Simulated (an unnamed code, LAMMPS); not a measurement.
# Liquid propylene carbonate at 300 K (182 atoms): cheaper and dearer calculations compared, part 2 of 4

Aim: see how far forces, energy, pressure and gap of liquid propylene carbonate at 300 K (182 atoms) move when the settings change, and what each change costs. A setting counts as converged where the r.m.s. difference of forces stays under 1 % of the r.m.s. force.

unnamed code; Kohn-Sham DFT, PBE+D3(BJ), PAW (set soft_2), plane waves.

The cell: 56 C, 42 O and 84 H. The network of contacts between molecules at the start is that of the classical potential that made the cell. Sampling is at Γ alone, for a cell whose shortest periodic width is 13 Å.

So far. Step 4 (Support functions low): Forces differ from the reference by 6.3 meV/Å r.m.s., 0.60 % of their size, within a tolerance of 1 %; the energy by -4.7 meV/atom and the pressure by -0.029 GPa. It took 2.9 min and 13 cycles; the reference's time can't be set against it, since the two runs asked for unlike analyses.

**5. Cutoff 250 eV**

The basis is cut, and this run measures the price in accuracy. It goes from 420 to 250 eV.

This step: Kohn-Sham DFT, PBE+D3(BJ), PAW (set soft_2), plane waves (unnamed code).

The input, input.yaml:

```yaml
crystal:
  lattice:
    - [12.54886, 0.0, 0.0]
    - [0.0, 12.54886, 0.0]
    - [0.0, 0.0, 12.54886]
  atoms:
    [... the 182 atom lines of step 3 ...]
kpoints:
  mp_grid: { grid: [1, 1, 1] }
hamiltonian:
  xc: pbe
  dispersion: d3bj
scf:
  occupations: { method: fixed }
output:
  forces: true
  stress: true
  populations: true
  dos:
    method: { smearing: { sigma: 0.08 } }
    de: 0.1
    projected: { site_lists: { C: [C], H: [H], O: [O] } }
  eigenvalues: true
basis:
  ecutwfc: "250 eV"
```

Launch:

```console
$ dft run input.yaml --threads 8 --pin off --max-ram 15872MiB --backend cpu --events-out ev --progress --plain --runs-dir out
```

Numbers of over 12 decimals in the logs are rounded to 6 here.

The log of the run:

```text
Warning: basis.ecutwfc = 250 eV is below the records' recommended 420 eV, and the density's cutoff is lower with it unless basis.ecutrho_ratio is high enough to keep the records' density cutoff: compare with a run at a higher cutoff
[...]
Crystal: 182 atoms, lattice volume = 1976.118 Å³
Basis set: ecut = 250 eV, 17773 PW (Γ), exchange–correlation on 144×144×144 points (8 copies of the dense FFT grid, shifted against one another)
Bands: 462, of which v1, the nominal top of the filled ones, is band 280 counted from 1 (279 counted from 0)
Symmetry: 1 space group operations
[...]
k-points: 1
[...]
SCF iter   1: F=—  HF=-39092.775815 eV  |F-HF|=—  |Δ(HF+E_count)|=         —  Δρ=3.65e-2  dr2=7.92e0  ethr=1.77e-3  ⟨swp⟩=5.0  Hψ=1580  notcnv=0  defer=180
[...]
SCF iter  11: F=-39090.938804 eV  HF=-39090.938804 eV  |F-HF|=1.42e-8  |Δ(HF+E_count)|=   2.54e-8  Δρ=1.45e-6  dr2=4.84e-8  ethr=1.79e-11  ⟨swp⟩=13.0  Hψ=3236  notcnv=0
SCF 1 converged in 11 iterations: F = -39090.938804 eV  dr2 = 4.84e-8
[...]
SCF converged after 11 iterations
Free energy (F): -39090.938804 eV
[...]
Internal energy: -39090.938804 eV  (E = F + TS)
E sigma→0 (E₀):  -39090.938804 eV
Fermi energy:    -1.172758 eV
[...]
--- Forces (eV/Å), atoms counted from 1 ---
  atom   1  C     -0.17094013     0.84773673    -0.77509774
  atom   2  C     -1.30816592    -3.22092616     1.78720106
  atom   3  C     -2.38874057     0.86642071     3.21530214
  atom   4  O     -1.88027851     1.17948855    -2.33929086
  atom   5  C      0.18213740    -0.00240444    -0.23524794
  atom   6  O      0.18600676    -0.08455671    -0.01425924
  atom   7  O      2.02932068     0.02984357    -3.15896143
  atom   8  H      0.02656708    -0.07062385    -0.17392158
  atom   9  H     -0.27009677    -0.11983213     0.23043338
  atom  10  H      0.99057270    -0.71771177     0.52178845
  atom  11  H      0.48716456    -0.17417069    -0.16739020
  atom  12  H      0.86159998     0.07340903    -0.67384950
  atom  13  H      1.28020308     1.45086945     1.24984328
  atom  14  C     -0.26071105    -0.07137811    -0.06244476
[...]
atom 181  H     -0.66011453     0.71175162    -0.11007805
  atom 182  H      0.32632835     0.00250429    -0.22880151
  max |Σ_I F_I| component: 2.07e-4 eV/Å
--- Stress (GPa, compression-positive) ---
        4.648559      -0.644536      -0.072118
       -0.644536       5.712911      -1.074093
       -0.072117      -1.074094       4.489843
  P = ⅓ Tr σ = 4.9504 GPa (49.504 kbar)
--- Band table (eV) ---
[...]
--- Löwdin populations: 182 sites ---
  site symbol       q [e]
     0      C      4.4717
     1      C      3.8872
     2      C      4.0579
[...]
181      H      0.7885
  spilling = 0.013001 (of n_electrons = 560.000000)
```

It took 19 s on 8 threads of Intel Xeon at 2.70GHz, shared host; peak memory 1.6 GiB; 1.8 min of CPU time.

The program notes that the cutoff lies under the one recommended for these potentials.

Forces differ from the reference by 314 meV/Å r.m.s., 30 % of their size, far over a tolerance of 1 %; the energy by +642 meV/atom and the pressure by +2.3 GPa. The setting is coarser than the default on purpose.

**6. Charge +1 (smearing 0.025 eV, spin polarised)**

One electron is taken out with the atoms held, which probes the frontier levels; spin is allowed. Besides, the occupations change to fermi-dirac smearing of 0.025 eV.

input.yaml, the sections that differ from step 5:

```yaml
total_charge: 1
scf:
  occupations: { method: fermi_dirac, width: 0.025 }
  lower_state_search: "off"
output:
  forces: true
  stress: true
  populations: true
  dos:
    method: { smearing: { sigma: 0.1 } }
    de: 0.1
    projected: { site_lists: { C: [C], H: [H], O: [O] } }
  eigenvalues: true
  write_density: true
  write_potential: true
  volumetric_format: npy
magnetization:
  spin_polarized: true
# crystal, kpoints, hamiltonian: as in step 5
# basis: removed
```

The log of the run:

```text
[...]
Crystal: 182 atoms, lattice volume = 1976.118 Å³
Basis set: ecut = 420 eV, 38497 PW (Γ), exchange–correlation on 180×180×180 points (8 copies of the dense FFT grid, shifted against one another)
Bands: 462, of which v1, the nominal top of the filled ones, is band 280 counted from 1 (279 counted from 0)
Symmetry: 1 space group operations
[...]
k-points: 1
[...]
SCF iter   1: F=—  HF=-39318.856642 eV  |F-HF|=—  |Δ(HF+E_count)|=         —  Δρ=5.99e-2 (↑5.99e-2 ↓5.99e-2)  dr2=3.33e2  dr2_m=0.00e0  M=0.000 μB ∫|m|=0.000 μB  β_m=0.30  ethr=3.10e-3  ⟨swp⟩=6.0  Hψ=2128  notcnv=0  defer=35
[...]
spin=Collinear: Resta preconditioning applied to the charge; magnetization (m = ρ↑ − ρ↓) channel mixes plain (no charge-response kernel on spin).
SCF iter   2: F=—  HF=-39246.518212 eV  |F-HF|=—  |Δ(HF+E_count)|=    7.23e1  Δρ=3.78e-2 (↑3.78e-2 ↓3.78e-2)  dr2=1.18e2  dr2_m=0.00e0  M=0.000 μB ∫|m|=0.000 μB  β_m=0.48  ethr=3.10e-3  ⟨swp⟩=3.0  Hψ=803  notcnv=0  defer=173
SCF iter   3: F=—  HF=-39219.220348 eV  |F-HF|=—  |Δ(HF+E_count)|=    2.73e1  Δρ=2.47e-2 (↑2.47e-2 ↓2.47e-2)  dr2=4.99e1  dr2_m=0.00e0  M=0.000 μB ∫|m|=0.000 μB  β_m=0.42  ethr=3.10e-3  ⟨swp⟩=4.0  Hψ=1050  notcnv=0  defer=176
[...]
SCF iter  52: F=-39206.555556 eV  HF=-39206.555556 eV  |F-HF|=3.55e-9  |Δ(HF+E_count)|=  1.31e-10  Δρ=3.79e-7 (↑1.54e-7 ↓3.79e-7)  dr2=4.39e-9  dr2_m=7.97e-10  M=0.926 μB ∫|m|=1.017 μB  β_m=0.23  ethr=1.00e-12  ⟨swp⟩=5.0  Hψ=3615  notcnv=0
SCF iter  53: F=-39206.555556 eV  HF=-39206.555556 eV  |F-HF|=9.17e-10  |Δ(HF+E_count)|=  1.46e-11  Δρ=1.94e-7 (↑9.05e-8 ↓1.94e-7)  dr2=1.15e-9  dr2_m=2.56e-10  M=0.926 μB ∫|m|=1.017 μB  ethr=1.00e-12  ⟨swp⟩=5.0  Hψ=3425  notcnv=0
SCF 1 converged in 53 iterations: F = -39206.555556 eV  dr2 = 1.15e-9
[...]
SCF converged after 53 iterations
Magnetization: 0.9258 μB (279.9629 up, 279.0371 down)
Absolute magnetization: 1.0181 μB (∫|ρ↑−ρ↓|, with the PAW one-centre terms)
[...]
Per-site moments (μB) at R_I (Å): [(0.00628712, 0.448390), (0.00377068, 0.450535), (0.00267776, 0.430001), (0.021997, 0.553998), (-0.0010145, 0.494948), [...]
Free energy (F): -39206.555556 eV
[...]
Internal energy: -39206.485774 eV  (E = F + TS)
E sigma→0 (E₀):  -39206.520665 eV
Entropy (-TS):   -0.069782 eV (-0.383 meV/atom)
Fermi energy:    -1.429893 eV
[...]
Σ components = -39206.555556   (vs F -39206.555556, Δ=0.00e0)
--- Forces (eV/Å), atoms counted from 1 ---
  atom   1  C     -0.33680922     0.84921917    -0.83605866
  atom   2  C     -1.04182956    -2.38815090     1.07732247
  atom   3  C     -2.86961367     0.43516826     2.25711481
  atom   4  O     -1.28076017     0.84853604    -1.76693956
[...]
atom 182  H      0.32912577     0.01618145    -0.09697611
  max |Σ_I F_I| component: 1.78e-5 eV/Å
--- Stress (GPa, compression-positive) ---
        2.295620      -0.423900      -0.291710
       -0.423900       3.437883      -0.610007
       -0.291709      -0.610007       2.418186
  P = ⅓ Tr σ = 2.7172 GPa (27.172 kbar)
--- Band table (eV) ---
[...]
--- Löwdin populations: 182 sites ---
  site symbol       q [e]    m [muB]
     0      C      4.4540     0.0270
     1      C      3.8904     0.0119
     2      C      4.0571     0.0107
[...]
181      H      0.7816     0.0016
  spilling = 0.013183 (of n_electrons = 559.000000)
```

Run time: 2.7 min. Hardware: 8 threads; peak memory 4.8 GiB.

The program notes that spin was on with no starting moments.

Keys that differ from the reference: magnetization.spin_polarized = true, scf.lower_state_search = "off", scf.occupations.method = "fermi_dirac", scf.occupations.width = 0.025 and total_charge = 1.

Forces differ from the reference by 97 meV/Å r.m.s., 9.3 % of their size. It took 4.8 times the reference's time (shared host, so rough). The charged cell sits on a uniform background, and 7 levels, counted over both spins, are partly filled, with a moment of 0.93 μB; smearing, self-interaction or a start without moments can each leave the charge so.

Numbers from this run:

| Quantity | Value |
| --- | --- |
| free energy | -39206.5556 eV |
| free energy per atom | -215.4206 eV/atom |
| SCF cycles | 53 |
| pressure | 2.717 GPa |
| r.m.s. force component | 1.013 eV/Å |
| longest force | 4.416 eV/Å |
| Fermi energy | -1.43 eV |
| levels partly filled by over 2 per cent | 7 |
| total moment | 0.9258 μB |
| absolute moment | 1.018 μB |
| spilling of the projection | 0.01318 |

Length of the force by element and coordination:

```csv
element,coordination,atoms,mean length of the force (eV/Å),spread,least,most
C,all,56,2.08,1.06,0.440,4.42
C,3,14,2.20,1.21,0.497,4.42
C,4,42,2.05,1.00,0.440,4.01
H,all,84,0.946,0.559,0.109,3.59
O,all,42,1.72,0.808,0.286,3.37
O,1,14,1.39,0.939,0.286,3.37
O,2,28,1.89,0.674,0.491,3.29
```

Löwdin charges by element and coordination (they lack the spilled electrons, 0.040 e an atom on average):

| element | coordination | atoms | mean charge (e) | spread | least | most |
| --- | --- | --- | --- | --- | --- | --- |
| C | all | 56 | 0.0726 | 0.422 | -0.499 | 0.724 |
| C | 3 | 14 | 0.709 | 0.01 | 0.686 | 0.724 |
| C | 4 | 42 | -0.140 | 0.240 | -0.499 | 0.129 |
| H | all | 84 | 0.204 | 0.0181 | 0.159 | 0.259 |
| O | all | 42 | -0.305 | 0.059 | -0.414 | -0.224 |
| O | 1 | 14 | -0.384 | 0.0224 | -0.414 | -0.334 |
| O | 2 | 28 | -0.266 | 0.0193 | -0.302 | -0.224 |

States in the cell by windows of 1 eV, zero at the Fermi level; the larger projections on atomic orbitals stand beside the total:

| from (eV) | to (eV) | total up | total down | O p | C p | H s | C s | O s |
| --- | --- | --- | --- | --- | --- | --- | --- | --- |
| -14 | -13 | 13.1 | 12.9 | 3.3 | 2.9 | 4.0 | 14.1 | 1.5 |
| -13 | -12 | 0.9 | 1.1 | 0.3 | 0.2 | 0.3 | 1.1 | 0.1 |
| -12 | -11 | 3.3 | 3.2 | 1.2 | 1.2 | 1.3 | 2.6 | 0.1 |
| -11 | -10 | 10.7 | 10.8 | 3.8 | 3.7 | 4.4 | 8.6 | 0.5 |
| -10 | -9 | 13.5 | 13.4 | 8.8 | 6.8 | 4.3 | 6.2 | 0.4 |
| -9 | -8 | 14.5 | 14.6 | 11.1 | 9.2 | 1.0 | 3.0 | 4.4 |
| -8 | -7 | 4.2 | 4.1 | 2.5 | 4.2 | 1.1 | 0.2 | 0.1 |
| -7 | -6 | 16.4 | 16.2 | 11.0 | 13.9 | 4.4 | 1.1 | 1.6 |
| -6 | -5 | 19.4 | 19.5 | 12.2 | 15.5 | 6.2 | 2.4 | 2.0 |
| -5 | -4 | 26.6 | 26.2 | 22.2 | 18.8 | 6.1 | 0.7 | 4.1 |
| -4 | -3 | 28.1 | 28.5 | 16.8 | 27.1 | 9.6 | 0.4 | 1.8 |
| -3 | -2 | 31.0 | 31.1 | 26.3 | 21.6 | 11.2 | 0.5 | 1.8 |
| -2 | -1 | 15.9 | 15.6 | 9.2 | 14.7 | 6.1 | 0.4 | 0.7 |
| -1 | 0 | 40.5 | 40.3 | 62.9 | 10.1 | 6.3 | 0.3 | 0.4 |
| 0 | 1 | 0.0 | 0.6 | 0.5 | 0.1 | 0.0 | 0.0 | 0.0 |
| 1 | 5 | 0.0 | 0.0 | 0.0 | 0.0 | 0.0 | 0.0 | 0.0 |

Between -24 and -14 eV lie 84 more states.

The levels nearest the highest filled one (over half full), pooled over k-points and spins:

```
level less the highest filled one (eV)  occupation
                                -0.071       0.974
                               -0.0451       0.931
                               -0.0332       0.893
                                -0.015       0.801
                               -0.0129       0.787
                                     0       0.689
                                  5.42           0
                                  5.43           0
                                  5.57           0
                                  5.58           0
                                  5.64           0
                                  5.65           0
```

Spin density in the ac plane at fractional y = 0.184, with atoms of C and O and H within 0.2 Å of it.

Values in units of 1e-2 e/Å³, 13 rows by 16 columns, each cell a mean:
```
 0.0  0.0  0.0  0.0  0.0  0.0  0.0  0.0  0.1  0.0  0.0  0.0  0.0  0.0  0.0  0.0
 0.0  0.0  0.0  0.0  0.0  0.1  0.0  0.0  0.0  0.0  0.1  0.4  0.0  0.0  0.0  0.0
 0.0  0.0  0.0  0.0  0.0  0.0  0.0 -0.1  0.1  0.1  0.0  0.1  0.1  0.0  0.0  0.0
 0.0  0.0  0.0  0.1  0.1  0.0  0.0 -0.1  3.4  0.6  0.0  0.0  0.0  0.0  0.6  1.5
 0.2  0.0  0.0  0.0  0.0  0.2  0.2  0.6  4.9  0.2  0.0  0.0  0.0  0.0  0.1  0.8
 0.0  0.0  0.0  0.0  0.0  0.0  0.0  0.0  0.1  0.0  0.0  0.0  0.0  0.0  0.0  0.0
 0.0  0.0  0.0  0.0  0.0  0.0  0.0  0.0  0.0  0.0  0.1  0.0  0.0  0.0  0.0  0.0
 0.0  0.0  0.0  0.0  0.0 -0.1  0.1  0.1  0.0  0.0  0.1  0.0  0.0  0.0  0.0  0.0
 0.0  0.0  0.0  0.1  0.5  0.0  0.4  0.5  0.0  0.0  0.0  0.0  0.0  0.0  0.0  0.0
 0.1  0.0  0.0  0.0  0.5  0.1  0.0  0.1  0.0  0.0  0.0  0.0  0.0  0.0  0.0  0.0
 0.0  0.0  0.0  0.0  0.0  0.0  0.0  0.2  0.0  0.0  0.0  0.0  0.1  0.0  0.0  0.0
 0.0  0.0  0.0  0.0  0.0  0.0  0.0  0.0  0.0  0.0  0.0  0.0  0.1  0.0  0.0  0.0
 0.0  0.0  0.0  0.0  0.0  0.0  0.0  0.0  0.1  0.0  0.0  0.0  0.0  0.0  0.0  0.0
```
Columns run along a (12.5 Å), rows up along c (12.5 Å). Atoms in or near the plane, at fractional coordinates: C at (0.73, 0.83), C at (0.71, 0.07), O at (0.78, 0.14), H at (0.75, 0.43), H at (0.62, 0.50), H at (0.98, 0.91), H at (0.12, 0.95), O at (0.44, 0.36), H at (0.46, 0.21), C at (0.26, 0.71), C at (0.44, 0.72), O at (0.53, 0.69), H at (0.31, 0.87).

Electrostatic potential energy in the ac plane at fractional y = 0.184, with atoms of C and O and H within 0.2 Å of it. With pseudopotentials it is smooth inside the atoms' cores, unlike the true potential.

Values in eV, 13 rows by 16 columns, each cell a mean:
```
-28 -19 -12   4   5   5   5   4   1  -7 -19  -3   3   5   5  -5
 -2   3   4   4  -7 -10   4   5   4  -4 -24 -21 -11   3   5  -5
  6   5   4   1  -9  -6  -3  -3   4   5   2 -24 -15   4   6   6
  4   5   3 -16 -37 -11 -28 -36 -28  -3   6   5   5   5   2 -12
  1   6   4  -2  -9  -7  -5  -5 -16   1   6   6   5   4  -8 -27
  5   6   4   3   5   6   6   6   6   4   4   5   5   5   2   1
  6   6   5   5   5   5   6   6   6  -7 -20  -7   1   5   6   6
  5   6   6   5   2  -5 -10 -10   6   3 -16 -17 -12   4   6   6
 -1   4   5   4 -13 -15 -23 -24   4   3  -2   4   5   5   4   1
 -8   3   5   2 -27  -9  -2  -4   3   5   5   6   6   5   4  -4
  3   5   5   5   4   3   2 -12   3   5   5   1 -18   0   5   3
  3   5   5   5   3   4   5   5   5   4  -5 -29 -32  -3   6   5
 -3   2   4   5   4   5   5   4   3   2  -7 -27  -6   5   5   4
```
Columns run along a (12.5 Å; values clipped at the 3rd and 97th percentile), rows up along c (12.5 Å). Atoms in or near the plane, at fractional coordinates: C at (0.73, 0.83), C at (0.71, 0.07), O at (0.78, 0.14), H at (0.75, 0.43), H at (0.62, 0.50), H at (0.98, 0.91), H at (0.12, 0.95), O at (0.44, 0.36), H at (0.46, 0.21), C at (0.26, 0.71), C at (0.44, 0.72), O at (0.53, 0.69), H at (0.31, 0.87).

**7. Spin polarised**

Spin is switched on, but no starting moments are typed.

input.yaml, the sections that differ from step 6:

```yaml
scf:
  occupations: { method: fixed }
  lower_state_search: "off"
output:
  forces: true
  stress: true
  populations: intrinsic
  dos:
    method: { smearing: { sigma: 0.1 } }
    de: 0.1
    projected: { site_lists: { C: [C], H: [H], O: [O] } }
  eigenvalues: true
# crystal, kpoints, hamiltonian, magnetization: as in step 6
# total_charge: removed
```

The log of the run:

```text
[...]
Crystal: 182 atoms, lattice volume = 1976.118 Å³
Basis set: ecut = 420 eV, 38497 PW (Γ), exchange–correlation on 180×180×180 points (8 copies of the dense FFT grid, shifted against one another)
Bands: 462, of which v1, the nominal top of the filled ones, is band 280 counted from 1 (279 counted from 0)
Symmetry: 1 space group operations
[...]
k-points: 1
[...]
SCF iter   1: F=—  HF=-39317.665645 eV  |F-HF|=—  |Δ(HF+E_count)|=         —  Δρ=5.94e-2 (↑5.94e-2 ↓5.94e-2)  dr2=3.22e2  dr2_m=0.00e0  M=0.000 μB ∫|m|=0.000 μB  β_m=0.30  ethr=3.10e-3  ⟨swp⟩=5.0  Hψ=1630  notcnv=0  defer=180
[...]
SCF iter   3: F=—  HF=-39209.975564 eV  |F-HF|=—  |Δ(HF+E_count)|=    3.62e1  Δρ=1.12e-2 (↑1.12e-2 ↓1.12e-2)  dr2=8.08e0  dr2_m=0.00e0  M=0.000 μB ∫|m|=0.000 μB  β_m=0.54  ethr=3.10e-3  ⟨swp⟩=2.0  Hψ=775  notcnv=0  defer=180
[...]
SCF iter  12: F=—  HF=-39207.861090 eV  |F-HF|=—  |Δ(HF+E_count)|=   2.07e-6  Δρ=2.10e-6 (↑2.10e-6 ↓2.10e-6)  dr2=3.89e-7  dr2_m=0.00e0  M=0.000 μB ∫|m|=0.000 μB  β_m=0.67  ethr=6.32e-10  ⟨swp⟩=2.0  Hψ=553  notcnv=0  defer=176
SCF iter  13: F=-39207.861089 eV  HF=-39207.861090 eV  |F-HF|=6.15e-8  |Δ(HF+E_count)|=   2.38e-7  Δρ=9.94e-7 (↑9.94e-7 ↓9.94e-7)  dr2=7.94e-8  dr2_m=0.00e0  M=0.000 μB ∫|m|=0.000 μB  ethr=1.79e-11  ⟨swp⟩=18.0  Hψ=3565  notcnv=0
SCF 1 converged in 13 iterations: F = -39207.861089 eV  dr2 = 7.94e-8
[...]
SCF converged after 13 iterations
Magnetization: 0.0000 μB (280.0000 up, 280.0000 down)
Absolute magnetization: 0.0000 μB (∫|ρ↑−ρ↓|)
[...]
Per-site moments (μB) at R_I (Å): [(0.0, 0.448390), (0.0, 0.450535), (0.0, 0.430001), (0.0, 0.553998), (0.0, 0.494948), (0.0, 0.494948), (0.0, 0.568276), (0.0, 0.452555), [...]
Free energy (F): -39207.861089 eV
[...]
Internal energy: -39207.861089 eV  (E = F + TS)
E sigma→0 (E₀):  -39207.861089 eV
Fermi energy:    -1.215327 eV
[...]
Σ components = -39207.861089   (vs F -39207.861089, Δ=0.00e0)
--- Forces (eV/Å), atoms counted from 1 ---
  atom   1  C     -0.11873845     1.03838231    -0.83369092
  atom   2  C     -1.38171082    -2.76763767     1.19177101
  atom   3  C     -2.59353583     0.64545032     2.45259615
  atom   4  O     -1.32622942     0.85313058    -2.06330136
[...]
atom 182  H      0.34638221     0.04047844    -0.09857915
  max |Σ_I F_I| component: 1.86e-4 eV/Å
--- Stress (GPa, compression-positive) ---
        2.163904      -0.404836      -0.291290
       -0.404836       3.374099      -0.602638
       -0.291289      -0.602639       2.325203
  P = ⅓ Tr σ = 2.6211 GPa (26.211 kbar)
--- Band table (eV) ---
[...]
--- intrinsic populations: 182 sites ---
  site symbol       q [e]    m [muB]
     0      C      4.5375     0.0000
     1      C      3.9546     0.0000
     2      C      4.1381     0.0000
[...]
181      H      0.8041     0.0000
  spilling = 0.000000 (of n_electrons = 560.000000)
```

It took 37 s on 8 threads; peak memory 3.3 GiB.

Keys that differ from the reference: magnetization.spin_polarized = true and scf.lower_state_search = "off".

Forces differ from the reference by 0.012 meV/Å r.m.s., 0.0012 % of their size. The run ended on the unpolarised solution; from a start without moments that doesn't show that none is preferred.

Numbers from this run:

| Item | Value |
| --- | --- |
| free energy | -39207.8611 eV |
| free energy per atom | -215.4278 eV/atom |
| SCF cycles | 13 |
| pressure | 2.621 GPa |
| r.m.s. force component | 1.041 eV/Å |
| longest force | 5.255 eV/Å |
| Fermi energy | -1.215 eV |
| gap (highest filled to lowest empty level) | 5.246 eV |

Length of the force by element and coordination:

| element | coordination | atoms | mean length of the force (eV/Å) | spread | least | most |
| --- | --- | --- | --- | --- | --- | --- |
| C | all | 56 | 2.17 | 1.12 | 0.443 | 5.26 |
| C | 3 | 14 | 2.49 | 1.36 | 0.883 | 5.26 |
| C | 4 | 42 | 2.06 | 1.00 | 0.443 | 4.01 |
| H | all | 84 | 0.946 | 0.557 | 0.103 | 3.58 |
| O | all | 42 | 1.75 | 0.829 | 0.405 | 3.80 |
| O | 1 | 14 | 1.48 | 1.02 | 0.405 | 3.80 |
| O | 2 | 28 | 1.88 | 0.680 | 0.605 | 3.15 |

Intrinsic-atomic-orbital charges by element and coordination:

| element | coordination | atoms | mean charge (e) | spread | least | most |
| --- | --- | --- | --- | --- | --- | --- |
| C | all | 56 | 0.0068 | 0.428 | -0.574 | 0.666 |
| C | 3 | 14 | 0.652 | 0.0086 | 0.635 | 0.666 |
| C | 4 | 42 | -0.208 | 0.244 | -0.574 | 0.0697 |
| H | all | 84 | 0.187 | 0.0173 | 0.141 | 0.240 |
| O | all | 42 | -0.384 | 0.0699 | -0.499 | -0.292 |
| O | 1 | 14 | -0.479 | 0.019 | -0.499 | -0.427 |
| O | 2 | 28 | -0.336 | 0.0188 | -0.370 | -0.292 |

States in the cell by windows of 1 eV, zero at the Fermi level; the larger projections on atomic orbitals stand beside the total:

```csv
from (eV),to (eV),total up,total down,O p,C p,H s,C s,O s
-14,-13,13.6,13.6,3.3,3.1,4.2,14.8,1.6
-13,-12,0.4,0.4,0.1,0.1,0.1,0.4,0.0
-12,-11,6.8,6.8,2.3,2.4,2.9,5.5,0.4
-11,-10,8.7,8.7,3.5,3.3,3.4,6.5,0.4
-10,-9,13.3,13.3,8.7,6.9,4.0,5.9,0.6
-9,-8,13.2,13.2,10.2,8.4,0.8,2.6,4.1
-8,-7,7.1,7.1,4.3,7.0,1.9,0.3,0.3
-7,-6,16.7,16.7,11.3,13.7,4.6,1.2,1.9
-6,-5,17.3,17.3,10.6,14.3,5.5,2.1,1.5
-5,-4,28.8,28.8,23.0,21.8,7.1,0.7,4.1
-4,-3,29.7,29.7,18.8,26.8,10.5,0.5,2.0
-3,-2,30.1,30.1,24.7,21.8,10.8,0.5,1.7
-2,-1,16.3,16.3,14.3,11.9,5.1,0.4,0.6
-1,0,34.0,34.0,53.4,8.2,5.1,0.2,0.4
0,1,2.0,2.0,3.2,0.5,0.2,0.0,0.0
1,5,0.0,0.0,0.0,0.0,0.0,0.0,0.0
```

With fixed occupations the program's Fermi level is the highest filled level; weight inside the gap is the broadening of levels at its edges.

Between -24 and -14 eV lie 84 more states.

The levels nearest the highest filled one (over half full), pooled over k-points and spins:

| level less the highest filled one (eV) | occupation |
| --- | --- |
| -0.0196 | 1 |
| -0.0196 | 1 |
| -0.0059 | 1 |
| -0.0059 | 1 |
| 0 | 1 |
| 0 | 1 |
| 5.25 | 0 |
| 5.25 | 0 |
| 5.36 | 0 |
| 5.36 | 0 |
| 5.41 | 0 |
| 5.41 | 0 |

(Continued in part 3 of 4.)

[Logs are printed without paths, hosts, clocks, repeated set-up lines and the standing remarks that a program may print on its own settings, such as how far it seeks lower states.]

[Hosts, paths, dates, database ids (printed as entryN), source tags and the programs' standing remarks are cut or masked in the printed files.]
